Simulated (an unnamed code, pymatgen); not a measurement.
## An unknown phase: cell and symmetry from its lines

The list is the powder pattern of one crystalline phase, taken with neutrons of λ = 2.0775 Å. Its formula is K3V.

Calculated pattern (pymatgen): kinematic powder neutron diffraction, constant wavelength, bound coherent scattering lengths of natural elements, Lorentz factor 1/(sin² θ cos θ), nuclear scattering alone, isotropic B of 1.02 Å² (V) and 0.78 Å² (K). Listed are lines of intensity 0.5 or more between 0° and 150°.

```
 2θ (°)      I
 23.004   25.5
 26.624   14.4
 38.007  100.0
 44.895   21.3
 47.008    6.5
 54.840   25.6
 60.242   12.7
 61.977   12.1
 68.667   70.8
 73.485   12.3
 81.273   27.8
 85.860   15.0
 87.381    9.2
 93.460   47.4
 98.040    6.5
 99.577    6.5
105.808   14.4
110.606   12.2
112.238    6.1
118.979   84.8
124.333   18.6
134.151   11.6
140.903    7.3
143.378   15.3
```

Find the lattice, the cell and the symmetry.

Take 1/d² = (2 sin θ/λ)² for each line. The values are whole multiples N of one number, 0.012284 Å⁻², so the metric is cubic with N = h² + k² + l².

```
2θ (°)  1/d² (Å⁻²)   N       hkl  a = d√N (Å)
23.004     0.03685   3       111       9.0228
26.624     0.04913   4       200       9.0227
38.007     0.09827   8       220       9.0227
44.895     0.13512  11       311       9.0226
47.008     0.14741  12       222       9.0226
54.840     0.19654  16       400       9.0226
60.242     0.23339  19       331       9.0226
61.977     0.24568  20       420       9.0226
68.667     0.29482  24       422       9.0226
73.485     0.33166  27  511, 333       9.0226
81.273     0.39308  32       440       9.0226
85.860     0.42994  35       531       9.0226
87.381     0.44222  36  442, 600       9.0226
93.460     0.49136  40       620       9.0226
```

(The table shows the first 14 lines; the rest index alike.) Cell: a = 9.0226 Å; volume 734.5 Å³.

All indices obey h, k, l all odd or all even, so the lattice is face-centred (F). The space group sets no further condition on zones or rows. Absences alone leave F23, Fm-3, F432, F-43m and Fm-3m; intensities must choose among them.

In the model, 4 formula units of K3V fill the cell, 45.9 Å³ a site, density 1.52 g/cm³.

The pattern was computed from this structure, K₃V, Fm-3m (no. 225):

| site | atom | x | y | z |
| --- | --- | --- | --- | --- |
| 4a | V | 0 | 0 | 0 |
| 4b | K | 1/2 | 0 | 0 |
| 8c | K | 1/4 | 3/4 | 3/4 |

The structure is made up (other elements in a known structure type) and was relaxed with DFT (PBEsol) in that symmetry; it need not be stable.

What the underlying runs cost (K3V), all on 4 threads of Arm Neoverse V1, shared host:

| program | run | level | atoms | k-mesh | cutoff | wall time |
| --- | --- | --- | --- | --- | --- | --- |
| pymatgen | neutron powder pattern | – | – | – | – | 1.7 s |
| unnamed code | cell relaxation | PBEsol, spin-polarised | 4 | 6×6×6 | 420 eV | 15 s |

[Logs are printed without paths, hosts, clocks, repeated set-up lines and the standing remarks that a program may print on its own settings, such as how far it seeks lower states.]

[A formula made up here can match a known compound.]
